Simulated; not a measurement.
# Be10PdAu (Au on 50 % of the Pd sites, one arrangement): spectral function in the small cell's zone

How much of the parent's band structure survives the second element in Be10PdAu (Au on 50 % of the Pd sites, one arrangement)? Spin–orbit coupling is left out of the bands unless a step names it.

Calculated with an electronic-structure code; DFT, PBEsol, plane-wave PAW, default files, scalar-relativistic, in the first sound run; inputs show where later runs differ.

The structure was built from a prototype and need not be the compound's stable phase.

## 1. The starting structure

The structure is tetragonal, space group P-4m2 (No. 115). The conventional cell has a = 4.279 Å, b = 4.279 Å, c = 6.052 Å, α = 90.00°, β = 90.00°, γ = 90.00°. Pd has 16 Be at 2.51 to 2.62 Å nearest. Nearest to Au lie 16 Be at 2.51 to 2.62 Å. Be has 9 Be at 2.13 to 2.51 Å and 2 Au at 2.51 Å and 1 Pd at 2.51 Å nearest. Nearest to Be lie 9 Be at 2.13 to 2.51 Å and 1 Au at 2.51 Å and 2 Pd at 2.51 Å. Nearest to Be lie 12 Be at 2.51 Å and 2 Pd at 2.62 Å and 2 Au at 2.62 Å. It derives from Be5Pd. How the cell was made: substitutional alloy; site: Pd; solute: Au; fraction 0.5; sites picked by the rule 'random', which a small cell need not show; lattice typed at the start. Farther neighbours are not listed.

## 2. Relaxation

Atoms near a foreign or missing neighbour move off the ideal sites, so they are relaxed first.

File input.yaml:

```yaml
crystal:
  lattice:
    - [6.0515624772, 0.0, 0.0]
    - [0.0, 6.0515624772, 0.0]
    - [0.0, 0.0, 6.0515624772]
  atoms:
    - { symbol: Pd, position: [0.0, 0.0, 0.0] }
    - { symbol: Au, position: [0.5, 0.5, 0.0] }
    - { symbol: Au, position: [0.5, 0.0, 0.5] }
    - { symbol: Pd, position: [0.0, 0.5, 0.5] }
    - { symbol: Be, position: [0.37538555, 0.37538555, 0.37538555] }
    - { symbol: Be, position: [0.87538555, 0.87538555, 0.37538555] }
    - { symbol: Be, position: [0.87538555, 0.37538555, 0.87538555] }
    - { symbol: Be, position: [0.37538555, 0.87538555, 0.87538555] }
    - { symbol: Be, position: [0.37538555, 0.62461445, 0.62461445] }
    - { symbol: Be, position: [0.87538555, 0.12461445, 0.62461445] }
    - { symbol: Be, position: [0.87538555, 0.62461445, 0.12461445] }
    - { symbol: Be, position: [0.37538555, 0.12461445, 0.12461445] }
    - { symbol: Be, position: [0.62461445, 0.62461445, 0.37538555] }
    - { symbol: Be, position: [0.12461445, 0.12461445, 0.37538555] }
    - { symbol: Be, position: [0.12461445, 0.62461445, 0.87538555] }
    - { symbol: Be, position: [0.62461445, 0.12461445, 0.87538555] }
    - { symbol: Be, position: [0.62461445, 0.37538555, 0.62461445] }
    - { symbol: Be, position: [0.12461445, 0.87538555, 0.62461445] }
    - { symbol: Be, position: [0.12461445, 0.37538555, 0.12461445] }
    - { symbol: Be, position: [0.62461445, 0.87538555, 0.12461445] }
    - { symbol: Be, position: [0.75, 0.75, 0.75] }
    - { symbol: Be, position: [0.25, 0.25, 0.75] }
    - { symbol: Be, position: [0.25, 0.75, 0.25] }
    - { symbol: Be, position: [0.75, 0.25, 0.25] }
kpoints:
  mp_grid: { grid: [6, 6, 6] }
scf:
  occupations: { method: fermi_dirac, width: 0.05 }
  n_extra_bands: 25
hamiltonian:
  xc: pbesol
  pseudopotentials: { kind: paw }
output:
  forces: true
relax:
  f_tol: 0.04
  max_steps: 40
```

On the command line:

```console
$ dft run input.yaml --threads 8 --pin off --max-ram 12288MiB --backend cpu --events-out ev --progress --plain --runs-dir out
```

Numbers of over 12 decimals in the logs are rounded to 6 here.

Log:

```text
scf.n_extra_bands = 25 over 57 filled bands (N_el = 114.0): the run solves 82 bands
Engine: dft, aarch64-unknown-linux-gnu
Pseudopotentials: kind: paw
Pseudopotential: Pd, paw, valence charge 18, recommended cutoff 420 eV (normal), Pd.paw
Pseudopotential: Au, paw, valence charge 19, recommended cutoff 420 eV (normal), Au.paw
Pseudopotential: Be, paw, valence charge 2, recommended cutoff 420 eV (normal), Be.paw
Functional definition: PBEsol
  exchange = pbesol_x
  correlation = pbesol_c
Crystal: 24 atoms, lattice volume = 221.617 Å³
Basis set: ecut = 420 eV, 4385 PW (Γ), exchange–correlation on 90×90×90 points (8 copies of the dense FFT grid, shifted against one another)
Bands: 82, of which v1, the nominal top of the filled ones, is band 57 counted from 1 (56 counted from 0)
Symmetry: 16 space group operations
Space group: P-4m2 (ITA 115), of the structure as read, at distance tolerance 6.1e-5 Å
k-points: 40 of 216 (time reversal used)
Non-local potential: Pd, projectors of the file, l = 0: 2, l = 1: 2, l = 2: 2, l = 3: 1
Non-local potential: Au, projectors of the file, l = 0: 3, l = 1: 2, l = 2: 2, l = 3: 1
Non-local potential: Be, projectors of the file, l = 0: 2, l = 1: 2, l = 2: 1
PAW form: soft (Blöchl's): semilocal exchange-correlation on the pseudo side does not see the compensation charge
PAW frozen core: Pd, regenerated for the run's functional, and the local potential with it (the file was generated under x = pbe(κ = 0.804, μ = 0.219515), c = pbe(β = 0.066725))
PAW frozen core: Au, regenerated for the run's functional, and the local potential with it (the file was generated under x = pbe(κ = 0.804, μ = 0.219515), c = pbe(β = 0.066725))
PAW frozen core: Be, regenerated for the run's functional, and the local potential with it (the file was generated under x = pbe(κ = 0.804, μ = 0.219515), c = pbe(β = 0.066725))
PAW one-centre angular grid: Pd, 590 points (default); XC on 64 Gauss nodes
PAW one-centre angular grid: Au, 590 points (default); XC on 64 Gauss nodes
PAW one-centre angular grid: Be, 110 points (default); XC on 64 Gauss nodes
Initial density: superposition of atomic densities (neutral atoms: chi_scale 0, normalization atom), corrected by the library's trained network
Initial wavefunctions: pseudopotential atomic-orbital guess
Functional: x = pbesol(κ = 0.804, μ = 0.123457), c = pbesol(β = 0.046)
SCF iter   1: F=—  HF=-41640.182466 eV  |F-HF|=—  |Δ(HF+E_count)|=         —  Δρ=7.28e-3  dr2=1.46e-1  ethr=1.77e-3  ⟨swp⟩=9.1  Hψ=18353  notcnv=0  defer=350
preconditioner: auto → Kerker (q_TF=auto, 2.442 Å⁻¹)  [metal: Δε(μ)=0.090 eV  Ē_g=9.581 eV  σ=0.050 eV  W_gap=0.42  n_scr=56 (ndim 8)  ℏωp=22.6 eV  f_vac=0.000  D(μ)=2.06/eV (n_scr^D=6)]
SCF iter   2: F=—  HF=-41640.160252 eV  |F-HF|=—  |Δ(HF+E_count)|=   2.22e-2  Δρ=2.70e-3  dr2=2.67e-2  ethr=1.28e-4  ⟨swp⟩=1.9  Hψ=4068  notcnv=0  defer=539
SCF iter   3: F=—  HF=-41640.154912 eV  |F-HF|=—  |Δ(HF+E_count)|=   5.34e-3  Δρ=7.20e-4  dr2=3.66e-3  ethr=2.34e-5  ⟨swp⟩=2.0  Hψ=3196  notcnv=0  defer=539
SCF iter   4: F=—  HF=-41640.154040 eV  |F-HF|=—  |Δ(HF+E_count)|=   8.71e-4  Δρ=1.45e-4  dr2=1.58e-4  ethr=3.21e-6  ⟨swp⟩=2.0  Hψ=3669  notcnv=0  defer=539
iter 5 did not close the SCF: its close was put off for the readings that it lacked (scf_convergence_deferred on its scf_iter line)
SCF iter   5: F=-41640.153990 eV  HF=-41640.154000 eV  |F-HF|=9.47e-6  |Δ(HF+E_count)|=   4.02e-5  Δρ=4.03e-5  dr2=1.06e-5  ethr=1.39e-7  ⟨swp⟩=2.0  Hψ=4012  notcnv=0  defer=539
SCF iter   6: F=-41640.153997 eV  HF=-41640.153998 eV  |F-HF|=8.25e-7  |Δ(HF+E_count)|=   2.06e-6  Δρ=1.34e-5  dr2=9.26e-7  ethr=9.33e-9  ⟨swp⟩=1.8  Hψ=7926  notcnv=0
SCF 1 converged in 6 iterations: F = -41640.153997 eV  dr2 = 9.26e-7
  greatest PAW one-centre occupation: 1.001 electrons in one spin orbital (limit 2), on the Au atom at site 2 (counted from 0), in its partial waves of l = 0
relax step   1: F+E_penalty+E_count = -41640.15399703 eV  Δ(F+E_penalty+E_count) = +0.000e0 eV  max|allowed force component| = 3.660e-1 eV/Å  Δτ_max = 0.0000 Å  (6 SCF iters, dr2 threshold 4.00e-5 eV, accepted)
Initial density: handed on by an earlier stage of this run
Initial wavefunctions: those handed on with the density
iter 1 solved again at ethr=5.97e-5 eV; its pass at ethr=3.10e-3 eV (dr2=6.81e-2 eV) is discarded
SCF iter   1: F=—  HF=-41640.292669 eV  |F-HF|=—  |Δ(HF+E_count)|=         —  Δρ=3.46e-3  dr2=6.89e-2  ethr=5.97e-5  ⟨swp⟩=1.1  Hψ=11085  notcnv=0  defer=611
preconditioner: auto → Resta (q_TF=auto, 2.442 Å⁻¹)  ε∞=6.6  [insulator: Δε(μ)=0.189 eV  Ē_g=9.587 eV  σ=0.050 eV  W_gap=0.68  n_scr=56 (ndim 8)  ℏωp=22.6 eV  f_vac=0.000  D(μ)=1.86/eV (n_scr^D=6)  ε∞_Penn≈6.6]
SCF iter   2: F=—  HF=-41640.277963 eV  |F-HF|=—  |Δ(HF+E_count)|=   1.47e-2  Δρ=1.70e-3  dr2=1.93e-2  ethr=5.97e-5  ⟨swp⟩=1.9  Hψ=3522  notcnv=0  defer=611
SCF iter   3: F=—  HF=-41640.272463 eV  |F-HF|=—  |Δ(HF+E_count)|=   5.50e-3  Δρ=2.92e-4  dr2=4.28e-4  ethr=1.70e-5  ⟨swp⟩=2.1  Hψ=3996  notcnv=0  defer=611
SCF iter   4: F=—  HF=-41640.272350 eV  |F-HF|=—  |Δ(HF+E_count)|=   1.13e-4  Δρ=8.78e-5  dr2=3.61e-5  ethr=3.76e-7  ⟨swp⟩=2.0  Hψ=4189  notcnv=0  defer=611
iter 5 did not close the SCF: its close was put off for the readings that it lacked (scf_convergence_deferred on its scf_iter line)
SCF iter   5: F=-41640.272342 eV  HF=-41640.272343 eV  |F-HF|=3.57e-7  |Δ(HF+E_count)|=   7.83e-6  Δρ=1.30e-5  dr2=4.56e-7  ethr=3.17e-8  ⟨swp⟩=2.0  Hψ=3590  notcnv=0  defer=611
SCF iter   6: F=-41640.272343 eV  HF=-41640.272343 eV  |F-HF|=2.26e-8  |Δ(HF+E_count)|=   8.15e-8  Δρ=3.76e-6  dr2=3.39e-8  ethr=4.00e-10  ⟨swp⟩=2.0  Hψ=8262  notcnv=0
SCF 2 converged in 6 iterations: F = -41640.272343 eV  dr2 = 3.39e-8
relax step   2: F+E_penalty+E_count = -41640.27234255 eV  Δ(F+E_penalty+E_count) = -1.183e-1 eV  max|allowed force component| = 7.058e-2 eV/Å  Δτ_max = 0.0572 Å  (6 SCF iters, dr2 threshold 8.37e-6 eV, accepted)
SCF iter   1: F=—  HF=-41640.278120 eV  |F-HF|=—  |Δ(HF+E_count)|=         —  Δρ=8.51e-4  dr2=3.85e-3  ethr=3.26e-5  ⟨swp⟩=3.4  Hψ=6710  notcnv=0  defer=624
preconditioner: auto → Resta (q_TF=auto, 2.442 Å⁻¹)  ε∞=6.6  [insulator: Δε(μ)=0.179 eV  Ē_g=9.578 eV  σ=0.050 eV  W_gap=0.66  n_scr=56 (ndim 8)  ℏωp=22.6 eV  f_vac=0.000  D(μ)=1.85/eV (n_scr^D=6)  ε∞_Penn≈6.6]
SCF iter   2: F=—  HF=-41640.277245 eV  |F-HF|=—  |Δ(HF+E_count)|=   8.75e-4  Δρ=4.34e-4  dr2=1.12e-3  ethr=3.38e-6  ⟨swp⟩=1.0  Hψ=3800  notcnv=0  defer=624
SCF iter   3: F=—  HF=-41640.276889 eV  |F-HF|=—  |Δ(HF+E_count)|=   3.56e-4  Δρ=6.59e-5  dr2=1.77e-5  ethr=9.81e-7  ⟨swp⟩=2.1  Hψ=4008  notcnv=0  defer=624
SCF iter   4: F=—  HF=-41640.277009 eV  |F-HF|=—  |Δ(HF+E_count)|=   1.20e-4  Δρ=1.98e-5  dr2=1.82e-6  ethr=1.55e-8  ⟨swp⟩=2.0  Hψ=4210  notcnv=0  defer=624
iter 5 did not close the SCF: its close was put off for the readings that it lacked (scf_convergence_deferred on its scf_iter line)
SCF iter   5: F=-41640.277009 eV  HF=-41640.277009 eV  |F-HF|=2.41e-8  |Δ(HF+E_count)|=   4.03e-7  Δρ=2.94e-6  dr2=2.90e-8  ethr=1.60e-9  ⟨swp⟩=2.0  Hψ=3432  notcnv=0  defer=624
SCF iter   6: F=-41640.277009 eV  HF=-41640.277009 eV  |F-HF|=1.15e-9  |Δ(HF+E_count)|=   6.24e-9  Δρ=8.06e-7  dr2=1.59e-9  ethr=2.55e-11  ⟨swp⟩=2.0  Hψ=9270  notcnv=0
SCF 3 converged in 6 iterations: F = -41640.277009 eV  dr2 = 1.59e-9
relax step   3: F+E_penalty+E_count = -41640.27700904 eV  Δ(F+E_penalty+E_count) = -4.666e-3 eV  max|allowed force component| = 7.871e-3 eV/Å  Δτ_max = 0.0139 Å  (6 SCF iters, accepted)
SCF converged after 6 iterations
Free energy (F): -41640.277009 eV
Harris-Foulkes:  -41640.277009 eV  (|F-HF|=1.15e-9)
Internal energy: -41640.259773 eV  (E = F + TS)
E sigma→0 (E₀):  -41640.268391 eV
Entropy (-TS):   -0.017236 eV (-0.718 meV/atom)
Fermi energy:    12.055223 eV
--- Per-component energies (eV) ---
  E_band       = -1159.578721
  E_kinetic    = 2642.799051
  E_local      = -11332.948052  (includes V_loc(G=0)·N_el)
  E_nonlocal   = 665.450914
  E_hartree    = 4830.523901
  E_xc         = -1187.168876
  E_vxc        = -1396.055657  (∫ρ·V_xc dr)
  E_paw        = -27636.127317  (= ΣΔE_a)
  E_vpaw       = -1399.872534  (= ΣTr[D̂ρ^β])
  E_aug_tail   = 0.003134  (compensation charges beyond the density's cutoff)
  E_ewald      = -9624.207160
  E_core_change = 1.414633  (= ΣΔE_core)
  E_smearing   = -0.017236  (= −TS)
  E_closure    = -0.000000  (closes the sum)
  Σ components = -41640.277009   (vs F -41640.277009, Δ=0.00e0)
--- Forces (eV/Å), atoms counted from 1 ---
  atom   1  Pd     0.00000000     0.00000000     0.00000000
  atom   2  Au    -0.00000000    -0.00000000     0.00000000
  atom   3  Au    -0.00000000    -0.00000000     0.00000000
  atom   4  Pd     0.00000000     0.00000000     0.00000000
  atom   5  Be    -0.00361001    -0.00294002    -0.00294002
  atom   6  Be    -0.00787089    -0.00240861    -0.00240861
  atom   7  Be    -0.00787089    -0.00240861    -0.00240861
  atom   8  Be    -0.00361001    -0.00294002    -0.00294002
  atom   9  Be    -0.00361001     0.00294002     0.00294002
  atom  10  Be    -0.00787089     0.00240861     0.00240861
  atom  11  Be    -0.00787089     0.00240861     0.00240861
  atom  12  Be    -0.00361001     0.00294002     0.00294002
  atom  13  Be     0.00361001     0.00294002    -0.00294002
  atom  14  Be     0.00787089     0.00240861    -0.00240861
  atom  15  Be     0.00787089     0.00240861    -0.00240861
  atom  16  Be     0.00361001     0.00294002    -0.00294002
  atom  17  Be     0.00361001    -0.00294002     0.00294002
  atom  18  Be     0.00787089    -0.00240861     0.00240861
  atom  19  Be     0.00787089    -0.00240861     0.00240861
  atom  20  Be     0.00361001    -0.00294002     0.00294002
  atom  21  Be    -0.00022254    -0.00000000     0.00000000
  atom  22  Be     0.00022254     0.00000000     0.00000000
  atom  23  Be     0.00022254     0.00000000     0.00000000
  atom  24  Be    -0.00022254    -0.00000000     0.00000000
  max |Σ_I F_I| component: 5.20e-17 eV/Å
--- Relaxed structure (3 steps of the walk, 3 accepted, 0 SCFs on fresh bases) ---
  F+E_penalty+E_count = -41640.27700904 eV   max|allowed force component| = 7.871e-3 eV/Å
  atoms:
    - { symbol: Pd, position: [0, 0, 0] }
    - { symbol: Au, position: [0.500000, 0.500000, 0] }
    - { symbol: Au, position: [0.500000, 0, 0.500000] }
    - { symbol: Pd, position: [0, 0.500000, 0.500000] }
    - { symbol: Be, position: [0.371073, 0.376496, 0.376496] }
    - { symbol: Be, position: [0.878362, 0.873354, 0.373354] }
    - { symbol: Be, position: [0.878362, 0.373354, 0.873354] }
    - { symbol: Be, position: [0.371073, 0.876496, 0.876496] }
    - { symbol: Be, position: [0.371073, 0.623504, 0.623504] }
    - { symbol: Be, position: [0.878362, 0.126646, 0.626646] }
    - { symbol: Be, position: [0.878362, 0.626646, 0.126646] }
    - { symbol: Be, position: [0.371073, 0.123504, 0.123504] }
    - { symbol: Be, position: [0.628927, 0.623504, 0.376496] }
    - { symbol: Be, position: [0.121638, 0.126646, 0.373354] }
    - { symbol: Be, position: [0.121638, 0.626646, 0.873354] }
    - { symbol: Be, position: [0.628927, 0.123504, 0.876496] }
    - { symbol: Be, position: [0.628927, 0.376496, 0.623504] }
    - { symbol: Be, position: [0.121638, 0.873354, 0.626646] }
    - { symbol: Be, position: [0.121638, 0.373354, 0.126646] }
    - { symbol: Be, position: [0.628927, 0.876496, 0.123504] }
    - { symbol: Be, position: [0.761761, 0.750000, 0.750000] }
    - { symbol: Be, position: [0.238239, 0.250000, 0.750000] }
    - { symbol: Be, position: [0.238239, 0.750000, 0.250000] }
    - { symbol: Be, position: [0.761761, 0.250000, 0.250000] }
```

Run time: 39 s. Hardware: 8 threads of Arm Neoverse N1, shared host; peak memory 1.4 GiB.

Step by step:

```tsv
step	energy less that of the first step (eV)	largest force component (eV/Å)
1	0.0000	0.3660
2	-0.1183	0.0706
3	-0.1230	0.0079
```

Forces are held to the 16 operations that the run works with; a distortion that breaks them can't arise in this run.

The atoms that moved most (Å):

```tsv
atom	dx	dy	dz	length
Be22	-0.071	0.000	0.000	0.071
Be23	-0.071	0.000	0.000	0.071
Be24	0.071	0.000	0.000	0.071
Be21	0.071	0.000	0.000	0.071
Be9	-0.026	-0.007	-0.007	0.028
Be12	-0.026	-0.007	-0.007	0.028
Be5	-0.026	0.007	0.007	0.028
Be17	0.026	0.007	-0.007	0.028
```

Final coordinates:

```cif
data_structure
_symmetry_space_group_name_H-M 'P 1'
_symmetry_Int_Tables_number 1
_cell_length_a 6.0516
_cell_length_b 6.0516
_cell_length_c 6.0516
_cell_angle_alpha 90.000
_cell_angle_beta 90.000
_cell_angle_gamma 90.000
_cell_volume 221.62
loop_
_atom_site_label
_atom_site_type_symbol
_atom_site_fract_x
_atom_site_fract_y
_atom_site_fract_z
_atom_site_occupancy
Pd1 Pd 0.00000 0.00000 0.00000 1
Au2 Au 0.50000 0.50000 0.00000 1
Au3 Au 0.50000 0.00000 0.50000 1
Pd4 Pd 0.00000 0.50000 0.50000 1
Be5 Be 0.37107 0.37650 0.37650 1
Be6 Be 0.87836 0.87335 0.37335 1
Be7 Be 0.87836 0.37335 0.87335 1
Be8 Be 0.37107 0.87650 0.87650 1
Be9 Be 0.37107 0.62350 0.62350 1
Be10 Be 0.87836 0.12665 0.62665 1
Be11 Be 0.87836 0.62665 0.12665 1
Be12 Be 0.37107 0.12350 0.12350 1
Be13 Be 0.62893 0.62350 0.37650 1
Be14 Be 0.12164 0.12665 0.37335 1
Be15 Be 0.12164 0.62665 0.87335 1
Be16 Be 0.62893 0.12350 0.87650 1
Be17 Be 0.62893 0.37650 0.62350 1
Be18 Be 0.12164 0.87335 0.62665 1
Be19 Be 0.12164 0.37335 0.12665 1
Be20 Be 0.62893 0.87650 0.12350 1
Be21 Be 0.76176 0.75000 0.75000 1
Be22 Be 0.23824 0.25000 0.75000 1
Be23 Be 0.23824 0.75000 0.25000 1
Be24 Be 0.76176 0.25000 0.25000 1
```

This step gave:

```
free energy             : -41640.2770 eV
energy at zero smearing : -41640.2684 eV
smearing term TS        : 0.01724 eV
Fermi energy            : 12.06 eV
symmetry operations     : 16
```

The relaxation ends 5.1 meV an atom lower, with a largest force component of 0.0079 eV/Å.

(Part 1 of 3 ends here.)

[Logs are printed without paths, hosts, clocks, repeated set-up lines and the standing remarks that a program may print on its own settings, such as how far it seeks lower states.]

[Hosts, paths, dates, database ids (printed as entryN), source tags and the programs' standing remarks are cut or masked in the printed files.]

[Maps of the electrostatic potential energy from the program leave out the sawtooth potential of an applied field or a dipole correction, so their vacuum need not be flat; work functions include it.]
